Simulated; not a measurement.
# Na on Ru(0001): change of the work function

How does Na on the hcp site change the work function of Ru(0001) as the layer fills?

Main program and level: unnamed code; plane-wave DFT, PBE, built-in PAW, in the first sound run; inputs show where later runs differ.

**1. Set-up**

The cell holds 4 atoms: 4 Ru. Cell: a = 2.700 Å, b = 2.700 Å, c = 24.415 Å, α = 90.0°, β = 90.0°, γ = 60.0°. Vacuum lies along c.

**2. The clean slab**

The bare slab comes first, as the zero from which every change is counted. The two lowest layers are held at bulk places and the upper ones relax. The dipole correction removes the false field that a one-sided slab makes across the periodic vacuum, so each face gets a flat vacuum level of its own.

Input file input.yaml:

```yaml
crystal:
  lattice:
    - [2.7, 0.0, 0.0]
    - [1.35, 2.3382685902, 0.0]
    - [0.0, 0.0, 24.4152]
  atoms:
    - { symbol: Ru, position: [0.6666666667, 0.6666666667, 0.3686228251] }
    - { symbol: Ru, position: [0.0, 0.0, 0.4562076084] }
    - { symbol: Ru, position: [0.6666666667, 0.6666666667, 0.5437923916] }
    - { symbol: Ru, position: [0.0, 0.0, 0.6313771749] }
kpoints:
  mp_grid: { grid: [13, 13, 1] }
hamiltonian:
  xc: pbe
scf:
  occupations: { method: fermi_dirac, width: 0.1 }
  convergence: { dr2_threshold: 1.0e-08 }
efield:
  axis: 3
  dipole_correction: true
  ramp_position: 0.97
  ramp_width: 0.06
relax:
  f_tol: 0.02
  max_steps: 60
  constraints: [{ sites: [0, 1] }]
output:
  write_potential: true
  write_density: true
  volumetric_format: npy
```

Started as:

```
$ dft run input.yaml --threads 8 --pin off --max-ram 12288MiB --backend cpu --events-out ev --progress --plain --runs-dir out
```

Numbers of over 12 decimals in the logs are rounded to 6 here.

The log of the run:

```text
Engine: dft, x86_64-unknown-linux-gnu
Pseudopotentials: kind: paw
Pseudopotential: Ru, paw, valence charge 16, recommended cutoff 420 eV (normal), Ru.paw
Functional definition: PBE
  parameter kappa = 0.804
  parameter beta = 0.066725
  exchange = pbe_x(kappa = kappa, mu = beta*pi^2/3)
  correlation = pbe_c(beta = beta)
Crystal: 4 atoms, lattice volume = 154.141 Å³
Basis set: ecut = 420 eV, 3063 PW (Γ), exchange–correlation on 40×40×360 points (8 copies of the dense FFT grid, shifted against one another)
Bands: 39, of which v1, the nominal top of the filled ones, is band 32 counted from 1 (31 counted from 0)
Symmetry: 6 space group operations
k-points: 21 of 169 (time reversal used)
Non-local potential: Ru, projectors of the file, l = 0: 3, l = 1: 2, l = 2: 2, l = 3: 1
PAW form: soft (Blöchl's): semilocal exchange-correlation on the pseudo side does not see the compensation charge
PAW one-centre angular grid: Ru, 590 points (default); XC on 64 Gauss nodes
Initial density: superposition of atomic densities (neutral atoms: chi_scale 0, normalization atom), corrected by the library's trained network
Initial wavefunctions: pseudopotential atomic-orbital guess
Functional: x = pbe(κ = 0.804, μ = 0.219515), c = pbe(β = 0.066725)
SCF iter   1: F=—  HF=-23512.720402 eV  |F-HF|=—  |Δ(HF+E_count)|=         —  Δρ=7.21e-3  dr2=2.92e-1  ethr=1.77e-3  p=0.000 e·Å  D=2.58e-13 V/Å  ΔV_dip=-0.00 eV  dr2_dipole=1.56e-7  V_vac-E_F(+/−)=4.74/4.74 eV  ⟨swp⟩=7.6  Hψ=3643  notcnv=0
efield: sawtooth ramp at fractional position 0.9700 (set: `efield.ramp_position`, or a place that a band, a saddle search or an elastic batch's reference lends), width 0.0600; the density the first Hamiltonian is built on has a dipole p = 0.000 e·Å; the dipole correction subtracts the counter field D = 2.58e-13 V/Å, which shifts the + side's vacuum level by -0.00 eV against the − side's; the planar-averaged density in the ramp window peaks in size at 5.1e-6 e/Å³
preconditioner: auto → LDOS  [metal: Δε(μ)=0.017 eV  Ē_g=4.714 eV  σ=0.100 eV  W_gap=0.04  n_scr=18 (ndim 8)  ℏωp=16.9 eV  f_vac=0.584  D(μ)=4.86/eV (n_scr^D=18)  β→1.0]
SCF iter   2: F=—  HF=-23512.718037 eV  |F-HF|=—  |Δ(HF+E_count)|=   2.37e-3  Δρ=2.12e-3  dr2=1.05e-2  ethr=4.56e-4  p=0.000 e·Å  D=5.19e-6 V/Å  ΔV_dip=-0.00 eV  dr2_dipole=1.80e-9  V_vac-E_F(+/−)=4.99/4.99 eV  ⟨swp⟩=1.2  Hψ=993  notcnv=0
SCF iter   3: F=—  HF=-23512.716638 eV  |F-HF|=—  |Δ(HF+E_count)|=   1.40e-3  Δρ=6.12e-4  dr2=8.22e-4  ethr=1.63e-5  p=0.000 e·Å  D=1.15e-5 V/Å  ΔV_dip=-0.00 eV  dr2_dipole=2.12e-7  V_vac-E_F(+/−)=5.04/5.04 eV  ⟨swp⟩=2.3  Hψ=1371  notcnv=0
SCF iter   4: F=—  HF=-23512.716588 eV  |F-HF|=—  |Δ(HF+E_count)|=   5.07e-5  Δρ=1.81e-4  dr2=1.93e-4  ethr=1.28e-6  p=-0.000 e·Å  D=-3.23e-6 V/Å  ΔV_dip=0.00 eV  dr2_dipole=9.95e-8  V_vac-E_F(+/−)=5.06/5.06 eV  ⟨swp⟩=2.1  Hψ=1241  notcnv=0
SCF iter   5: F=—  HF=-23512.716565 eV  |F-HF|=—  |Δ(HF+E_count)|=   2.27e-5  Δρ=7.56e-5  dr2=1.96e-5  ethr=3.02e-7  p=0.000 e·Å  D=1.91e-6 V/Å  ΔV_dip=-0.00 eV  dr2_dipole=1.51e-9  V_vac-E_F(+/−)=5.07/5.07 eV  ⟨swp⟩=3.3  Hψ=1516  notcnv=0
SCF iter   6: F=—  HF=-23512.716563 eV  |F-HF|=—  |Δ(HF+E_count)|=   1.70e-6  Δρ=2.78e-5  dr2=1.72e-6  ethr=3.06e-8  p=-0.000 e·Å  D=-7.37e-7 V/Å  ΔV_dip=0.00 eV  dr2_dipole=7.55e-10  V_vac-E_F(+/−)=5.08/5.08 eV  ⟨swp⟩=2.3  Hψ=1263  notcnv=0
SCF iter   7: F=—  HF=-23512.716565 eV  |F-HF|=—  |Δ(HF+E_count)|=   1.54e-6  Δρ=9.73e-6  dr2=1.48e-7  ethr=2.69e-9  p=-0.000 e·Å  D=-5.70e-7 V/Å  ΔV_dip=0.00 eV  dr2_dipole=4.09e-14  V_vac-E_F(+/−)=5.08/5.08 eV  ⟨swp⟩=2.7  Hψ=1569  notcnv=0
SCF iter   8: F=—  HF=-23512.716565 eV  |F-HF|=—  |Δ(HF+E_count)|=   3.56e-7  Δρ=2.95e-6  dr2=1.13e-8  ethr=2.31e-10  p=-0.000 e·Å  D=-2.91e-8 V/Å  ΔV_dip=0.00 eV  dr2_dipole=3.84e-13  V_vac-E_F(+/−)=5.08/5.08 eV  ⟨swp⟩=2.6  Hψ=1369  notcnv=0
SCF iter   9: F=-23512.716565 eV  HF=-23512.716565 eV  |F-HF|=3.58e-9  |Δ(HF+E_count)|=   3.46e-8  Δρ=6.54e-7  dr2=8.27e-10  ethr=1.56e-11  p=-0.000 e·Å  D=-1.36e-7 V/Å  ΔV_dip=0.00 eV  dr2_dipole=9.83e-12  V_vac-E_F(+/−)=5.08/5.08 eV  ⟨swp⟩=10.0  Hψ=5952  notcnv=0
SCF 1 converged in 9 iterations: F = -23512.716565 eV  dr2 = 8.27e-10
  greatest PAW one-centre occupation: 0.998 electrons in one spin orbital (limit 2), on the Ru atom at site 3 (counted from 0), in its partial waves of l = 0
relax step   1: F+E_penalty+E_count = -23512.71656510 eV  Δ(F+E_penalty+E_count) = +0.000e0 eV  max|allowed force component| = 5.687e-1 eV/Å  Δτ_max = 0.0000 Å  (9 SCF iters, accepted)
Initial density: handed on by an earlier stage of this run
Initial wavefunctions: those handed on with the density
iter 1 solved again at ethr=3.28e-4 eV; its pass at ethr=3.10e-3 eV (dr2=2.10e-1 eV) is discarded
SCF iter   1: F=—  HF=-23512.734561 eV  |F-HF|=—  |Δ(HF+E_count)|=         —  Δρ=4.55e-3  dr2=1.86e-1  ethr=3.28e-4  p=-0.000 e·Å  D=-2.08e-8 V/Å  ΔV_dip=0.00 eV  dr2_dipole=5.81e-2  V_vac-E_F(+/−)=5.07/5.07 eV  ⟨swp⟩=1.4  Hψ=2543  notcnv=0
efield: sawtooth ramp at fractional position 0.9700 (set: `efield.ramp_position`, or a place that a band, a saddle search or an elastic batch's reference lends), width 0.0600; the density the first Hamiltonian is built on has a dipole p = -0.000 e·Å; the dipole correction subtracts the counter field D = -2.08e-8 V/Å, which shifts the + side's vacuum level by +0.00 eV against the − side's; the planar-averaged density in the ramp window peaks in size at 1.2e-6 e/Å³
preconditioner: auto → LDOS  [metal: Δε(μ)=0.006 eV  Ē_g=4.782 eV  σ=0.100 eV  W_gap=0.01  n_scr=18 (ndim 8)  ℏωp=16.9 eV  f_vac=0.589  D(μ)=4.90/eV (n_scr^D=18)  β→1.0]
SCF iter   2: F=—  HF=-23512.731299 eV  |F-HF|=—  |Δ(HF+E_count)|=   3.26e-3  Δρ=1.54e-3  dr2=8.45e-3  ethr=2.91e-4  p=0.001 e·Å  D=1.44e-3 V/Å  ΔV_dip=-0.04 eV  dr2_dipole=7.65e-4  V_vac-E_F(+/−)=5.02/5.06 eV  ⟨swp⟩=1.8  Hψ=925  notcnv=0
SCF iter   3: F=—  HF=-23512.731486 eV  |F-HF|=—  |Δ(HF+E_count)|=   1.87e-4  Δρ=1.65e-3  dr2=1.01e-2  ethr=1.32e-5  p=0.002 e·Å  D=1.86e-3 V/Å  ΔV_dip=-0.05 eV  dr2_dipole=1.82e-4  V_vac-E_F(+/−)=5.02/5.07 eV  ⟨swp⟩=3.0  Hψ=1759  notcnv=0
SCF iter   4: F=—  HF=-23512.729038 eV  |F-HF|=—  |Δ(HF+E_count)|=   2.45e-3  Δρ=2.70e-4  dr2=2.25e-4  ethr=1.32e-5  p=0.002 e·Å  D=1.79e-3 V/Å  ΔV_dip=-0.04 eV  dr2_dipole=1.54e-5  V_vac-E_F(+/−)=5.02/5.06 eV  ⟨swp⟩=2.4  Hψ=1265  notcnv=0
SCF iter   5: F=—  HF=-23512.728998 eV  |F-HF|=—  |Δ(HF+E_count)|=   4.03e-5  Δρ=6.50e-5  dr2=1.54e-5  ethr=3.52e-7  p=0.001 e·Å  D=1.73e-3 V/Å  ΔV_dip=-0.04 eV  dr2_dipole=4.00e-7  V_vac-E_F(+/−)=5.02/5.06 eV  ⟨swp⟩=3.1  Hψ=1621  notcnv=0
SCF iter   6: F=—  HF=-23512.729003 eV  |F-HF|=—  |Δ(HF+E_count)|=   5.37e-6  Δρ=2.77e-5  dr2=1.48e-6  ethr=2.41e-8  p=0.002 e·Å  D=1.76e-3 V/Å  ΔV_dip=-0.04 eV  dr2_dipole=2.29e-8  V_vac-E_F(+/−)=5.02/5.06 eV  ⟨swp⟩=2.4  Hψ=1313  notcnv=0
SCF iter   7: F=—  HF=-23512.729002 eV  |F-HF|=—  |Δ(HF+E_count)|=   4.66e-7  Δρ=7.78e-6  dr2=1.87e-7  ethr=2.32e-9  p=0.002 e·Å  D=1.79e-3 V/Å  ΔV_dip=-0.04 eV  dr2_dipole=5.89e-9  V_vac-E_F(+/−)=5.01/5.06 eV  ⟨swp⟩=3.0  Hψ=1555  notcnv=0
SCF iter   8: F=—  HF=-23512.729003 eV  |F-HF|=—  |Δ(HF+E_count)|=   1.32e-7  Δρ=2.86e-6  dr2=2.69e-8  ethr=2.92e-10  p=0.002 e·Å  D=1.79e-3 V/Å  ΔV_dip=-0.04 eV  dr2_dipole=6.16e-11  V_vac-E_F(+/−)=5.01/5.06 eV  ⟨swp⟩=2.4  Hψ=1322  notcnv=0
SCF iter   9: F=-23512.729003 eV  HF=-23512.729003 eV  |F-HF|=7.81e-9  |Δ(HF+E_count)|=   7.46e-8  Δρ=1.12e-6  dr2=3.65e-9  ethr=1.56e-11  p=0.002 e·Å  D=1.80e-3 V/Å  ΔV_dip=-0.04 eV  dr2_dipole=3.58e-10  V_vac-E_F(+/−)=5.01/5.06 eV  ⟨swp⟩=10.7  Hψ=6227  notcnv=0
SCF 2 converged in 9 iterations: F = -23512.729003 eV  dr2 = 3.65e-9
relax step   2: F+E_penalty+E_count = -23512.72900267 eV  Δ(F+E_penalty+E_count) = -1.244e-2 eV  max|allowed force component| = 2.629e-1 eV/Å  Δτ_max = 0.0691 Å  (9 SCF iters, accepted)
SCF iter   1: F=—  HF=-23512.733549 eV  |F-HF|=—  |Δ(HF+E_count)|=         —  Δρ=2.32e-3  dr2=4.65e-2  ethr=6.05e-4  p=0.002 e·Å  D=1.80e-3 V/Å  ΔV_dip=-0.04 eV  dr2_dipole=1.26e-2  V_vac-E_F(+/−)=5.02/5.06 eV  ⟨swp⟩=2.4  Hψ=1350  notcnv=0
efield: sawtooth ramp at fractional position 0.9700 (set: `efield.ramp_position`, or a place that a band, a saddle search or an elastic batch's reference lends), width 0.0600; the density the first Hamiltonian is built on has a dipole p = 0.002 e·Å; the dipole correction subtracts the counter field D = 1.80e-3 V/Å, which shifts the + side's vacuum level by -0.04 eV against the − side's; the planar-averaged density in the ramp window peaks in size at 1.5e-6 e/Å³
preconditioner: auto → LDOS  [metal: Δε(μ)=0.016 eV  Ē_g=4.749 eV  σ=0.100 eV  W_gap=0.04  n_scr=18 (ndim 8)  ℏωp=16.9 eV  f_vac=0.586  D(μ)=4.94/eV (n_scr^D=18)  β→1.0]
SCF iter   2: F=—  HF=-23512.732791 eV  |F-HF|=—  |Δ(HF+E_count)|=   7.58e-4  Δρ=7.23e-4  dr2=2.24e-3  ethr=7.27e-5  p=0.001 e·Å  D=1.69e-3 V/Å  ΔV_dip=-0.04 eV  dr2_dipole=5.51e-4  V_vac-E_F(+/−)=5.02/5.06 eV  ⟨swp⟩=1.2  Hψ=991  notcnv=0
SCF iter   3: F=—  HF=-23512.732657 eV  |F-HF|=—  |Δ(HF+E_count)|=   1.34e-4  Δρ=6.97e-4  dr2=1.49e-3  ethr=3.49e-6  p=0.001 e·Å  D=1.11e-3 V/Å  ΔV_dip=-0.03 eV  dr2_dipole=1.08e-4  V_vac-E_F(+/−)=5.03/5.06 eV  ⟨swp⟩=3.0  Hψ=1765  notcnv=0
SCF iter   4: F=—  HF=-23512.732358 eV  |F-HF|=—  |Δ(HF+E_count)|=   2.99e-4  Δρ=2.53e-4  dr2=1.97e-4  ethr=2.33e-6  p=0.001 e·Å  D=1.15e-3 V/Å  ΔV_dip=-0.03 eV  dr2_dipole=3.60e-5  V_vac-E_F(+/−)=5.03/5.06 eV  ⟨swp⟩=2.0  Hψ=1128  notcnv=0
SCF iter   5: F=—  HF=-23512.732332 eV  |F-HF|=—  |Δ(HF+E_count)|=   2.58e-5  Δρ=4.90e-5  dr2=9.79e-6  ethr=3.08e-7  p=0.001 e·Å  D=1.25e-3 V/Å  ΔV_dip=-0.03 eV  dr2_dipole=9.24e-7  V_vac-E_F(+/−)=5.03/5.06 eV  ⟨swp⟩=2.2  Hψ=1308  notcnv=0
SCF iter   6: F=—  HF=-23512.732330 eV  |F-HF|=—  |Δ(HF+E_count)|=   2.40e-6  Δρ=1.38e-5  dr2=4.38e-7  ethr=1.53e-8  p=0.001 e·Å  D=1.26e-3 V/Å  ΔV_dip=-0.03 eV  dr2_dipole=8.15e-9  V_vac-E_F(+/−)=5.03/5.06 eV  ⟨swp⟩=2.5  Hψ=1587  notcnv=0
SCF iter   7: F=—  HF=-23512.732330 eV  |F-HF|=—  |Δ(HF+E_count)|=   1.59e-7  Δρ=4.29e-6  dr2=5.39e-8  ethr=6.84e-10  p=0.001 e·Å  D=1.26e-3 V/Å  ΔV_dip=-0.03 eV  dr2_dipole=8.09e-9  V_vac-E_F(+/−)=5.03/5.06 eV  ⟨swp⟩=2.8  Hψ=1571  notcnv=0
SCF iter   8: F=-23512.732330 eV  HF=-23512.732330 eV  |F-HF|=9.13e-9  |Δ(HF+E_count)|=   4.31e-8  Δρ=1.41e-6  dr2=7.20e-9  ethr=1.56e-11  p=0.001 e·Å  D=1.26e-3 V/Å  ΔV_dip=-0.03 eV  dr2_dipole=1.60e-10  V_vac-E_F(+/−)=5.03/5.06 eV  ⟨swp⟩=11.0  Hψ=6399  notcnv=0
SCF 3 converged in 8 iterations: F = -23512.732330 eV  dr2 = 7.20e-9
relax step   3: F+E_penalty+E_count = -23512.73233009 eV  Δ(F+E_penalty+E_count) = -3.327e-3 eV  max|allowed force component| = 1.603e-2 eV/Å  Δτ_max = 0.0311 Å  (8 SCF iters, accepted)
NSCF: frozen V_eff on 21 k-points
the band table was solved once a step of the walk had ended and its energy, with any forces and stress, was formed, with the checks that follow a solve (3589 applications of the Hamiltonian). They found nothing against the state; the energy, forces and stress were not computed again (output.eigenvalues in the input reference)
WARN: The input density's exchange-correlation potential varies sharply where the density is thin. Do not read a vacuum level from v_tot or v_xc, or from such a field of the output density. On a cell that repeats whose density bears no net charge and no dipole along the vacuum's axis use v_es (v_loc + v_h of the components); under efield.dipole_correction with no amplitude use v_es + v_field, which holds any external [...]
SCF converged after 8 iterations
Free energy (F): -23512.732330 eV
Harris-Foulkes:  -23512.732330 eV  (|F-HF|=9.13e-9)
Internal energy: -23512.571401 eV  (E = F + TS)
E sigma→0 (E₀):  -23512.651866 eV
Entropy (-TS):   -0.160929 eV (-40.232 meV/atom)
Fermi energy:    5.082698 eV
Dipole field:    D = 0.001282 V/Å  (p = 0.001092 e·Å, saw-weighted, corrected)
Work function:   Φ+ = 5.0297 eV   Φ− = 5.0610 eV
Levels:          The Fermi level and band energies are counted from a zero that moves with the ramp; work functions are not
--- Per-component energies (eV) ---
  E_band       = -1381.779944
  E_kinetic    = 2053.729417
  E_local      = -108503.049425  (includes V_loc(G=0)·N_el)
  E_nonlocal   = 1374.272114
  E_hartree    = 52766.973463
  E_xc         = -759.275095
  E_vxc        = -952.836403  (∫ρ·V_xc dr)
  E_paw        = -13843.631286  (= ΣΔE_a)
  E_vpaw       = -887.855004  (= ΣTr[D̂ρ^β])
  E_aug_tail   = -0.000771  (compensation charges beyond the density's cutoff)
  E_efield     = 0.000001  (sawtooth field / dipole correction)
  E_vefield    = 0.000354  (∫n·V_field dr)
  E_ewald      = 43398.410182
  E_smearing   = -0.160929  (= −TS)
  E_closure    = -0.000000  (closes the sum)
  Σ components = -23512.732330   (vs F -23512.732330, Δ=0.00e0)
--- Forces (eV/Å), atoms counted from 1 ---
  atom   1  Ru     0.00000000     0.00000000     0.52167282
  atom   2  Ru    -0.00000000     0.00000000    -0.50687218
  atom   3  Ru    -0.00000000    -0.00000000    -0.01602523
  atom   4  Ru    -0.00000000    -0.00000000     0.00121750
  max |Σ_I F_I| component: 7.10e-6 eV/Å
--- Band table (eV; the first three rows and the last of 21) ---
  k-point 0: bands = [... 28 lower, 3.1048, 3.1048, 3.3074, 4.2667, 4.2667, 5.1722, 5.2424, 5.2424, ... 3 higher]
  k-point 1: bands = [... 28 lower, 3.1072, 3.2475, 3.3708, 4.1224, 4.2142, 4.7442, 5.0216, 5.1917, ... 3 higher]
  k-point 2: bands = [... 28 lower, 3.2440, 3.4232, 3.6628, 3.6911, 4.1403, 4.2651, 4.7995, 5.1010, ... 3 higher]
  k-point 20: bands = [... 28 lower, 3.1763, 3.8359, 4.4677, 5.6416, 5.6738, 5.8513, 6.2428, 6.4258, ... 3 higher]
--- Relaxed structure (3 steps of the walk, 3 accepted, 0 SCFs on fresh bases) ---
  F+E_penalty+E_count = -23512.73233009 eV   max|allowed force component| = 1.603e-2 eV/Å
  atoms:
    - { symbol: Ru, position: [0.666667, 0.666667, 0.3686228251] }
    - { symbol: Ru, position: [0.0, 0.0, 0.456208] }
    - { symbol: Ru, position: [0.666667, 0.666667, 0.544645] }
    - { symbol: Ru, position: [-1.562578425493425e-18, 0, 0.629821] }
```

It took 2.7 s on 8 threads of Intel Xeon 6975P-C (Granite Rapids), shared host; peak memory 0.63 GiB.

The steps of the relaxation:

```
step  energy less that of the first step (eV)  largest force component (eV/Å)
   1                                   0.0000                          0.5687
   2                                  -0.0124                          0.2629
   3                                  -0.0158                          0.0160
```

The run keeps the 6 symmetry operations that it works with, so distortions that break them were not tested.

The atoms that moved most (Å):

```
atom     dx     dy      dz  length
 Ru4  0.000  0.000  -0.038   0.038
 Ru3  0.000  0.000   0.021   0.021
```

The relaxed structure:

```cif
data_structure
_symmetry_space_group_name_H-M 'P 1'
_symmetry_Int_Tables_number 1
_cell_length_a 2.7000
_cell_length_b 2.7000
_cell_length_c 24.4152
_cell_angle_alpha 90.000
_cell_angle_beta 90.000
_cell_angle_gamma 60.000
_cell_volume 154.14
loop_
_atom_site_label
_atom_site_type_symbol
_atom_site_fract_x
_atom_site_fract_y
_atom_site_fract_z
_atom_site_occupancy
Ru1 Ru 0.66667 0.66667 0.36862 1
Ru2 Ru 0.00000 0.00000 0.45621 1
Ru3 Ru 0.66667 0.66667 0.54465 1
Ru4 Ru 0.00000 0.00000 0.62982 1
```

This step gave:

```yaml
energy_at_zero_smearing: -23512.6519 eV
work_function_upper_face: 5.030 eV
work_function_lower_face: 5.061 eV
dipole_along_the_normal: 0.001092 e·Å
step_between_the_vacuum_levels: -0.03130 eV
```

Running mean over 2.138 Å of the planar mean; the ramp of the sawtooth is left out. The electron's electrostatic potential energy less the Fermi level by z:

```
z (Å)  electron's electrostatic potential energy less the Fermi level (eV)
    3                                                                 5.06
    4                                                                 5.06
    5                                                                 5.05
    6                                                                 4.97
    7                                                                 3.92
    8                                                                -6.29
    9                                                                -14.3
   10                                                                -14.7
   11                                                                -14.8
   12                                                                -14.6
   13                                                                -14.9
   14                                                                -15.5
   15                                                                -14.9
   16                                                                -11.4
   17                                                                 1.86
   18                                                                 4.79
   19                                                                 5.01
   20                                                                 5.03
   21                                                                 5.03
```

The relaxation took 3 steps and lowered the energy by 0.016 eV; the largest force on the free atoms ends at 0.016 eV/Å.

The work function of the upper face is 5.03 eV.

[end of part 1 of 6]

[Logs are printed without paths, hosts, clocks, repeated set-up lines and the standing remarks that a program may print on its own settings, such as how far it seeks lower states.]

[Hosts, paths, dates, database ids (printed as entryN), source tags and the programs' standing remarks are cut or masked in the printed files.]

[Maps of the electrostatic potential energy from the program leave out the sawtooth potential of an applied field or a dipole correction, so their vacuum need not be flat; planar profiles and work functions include it.]
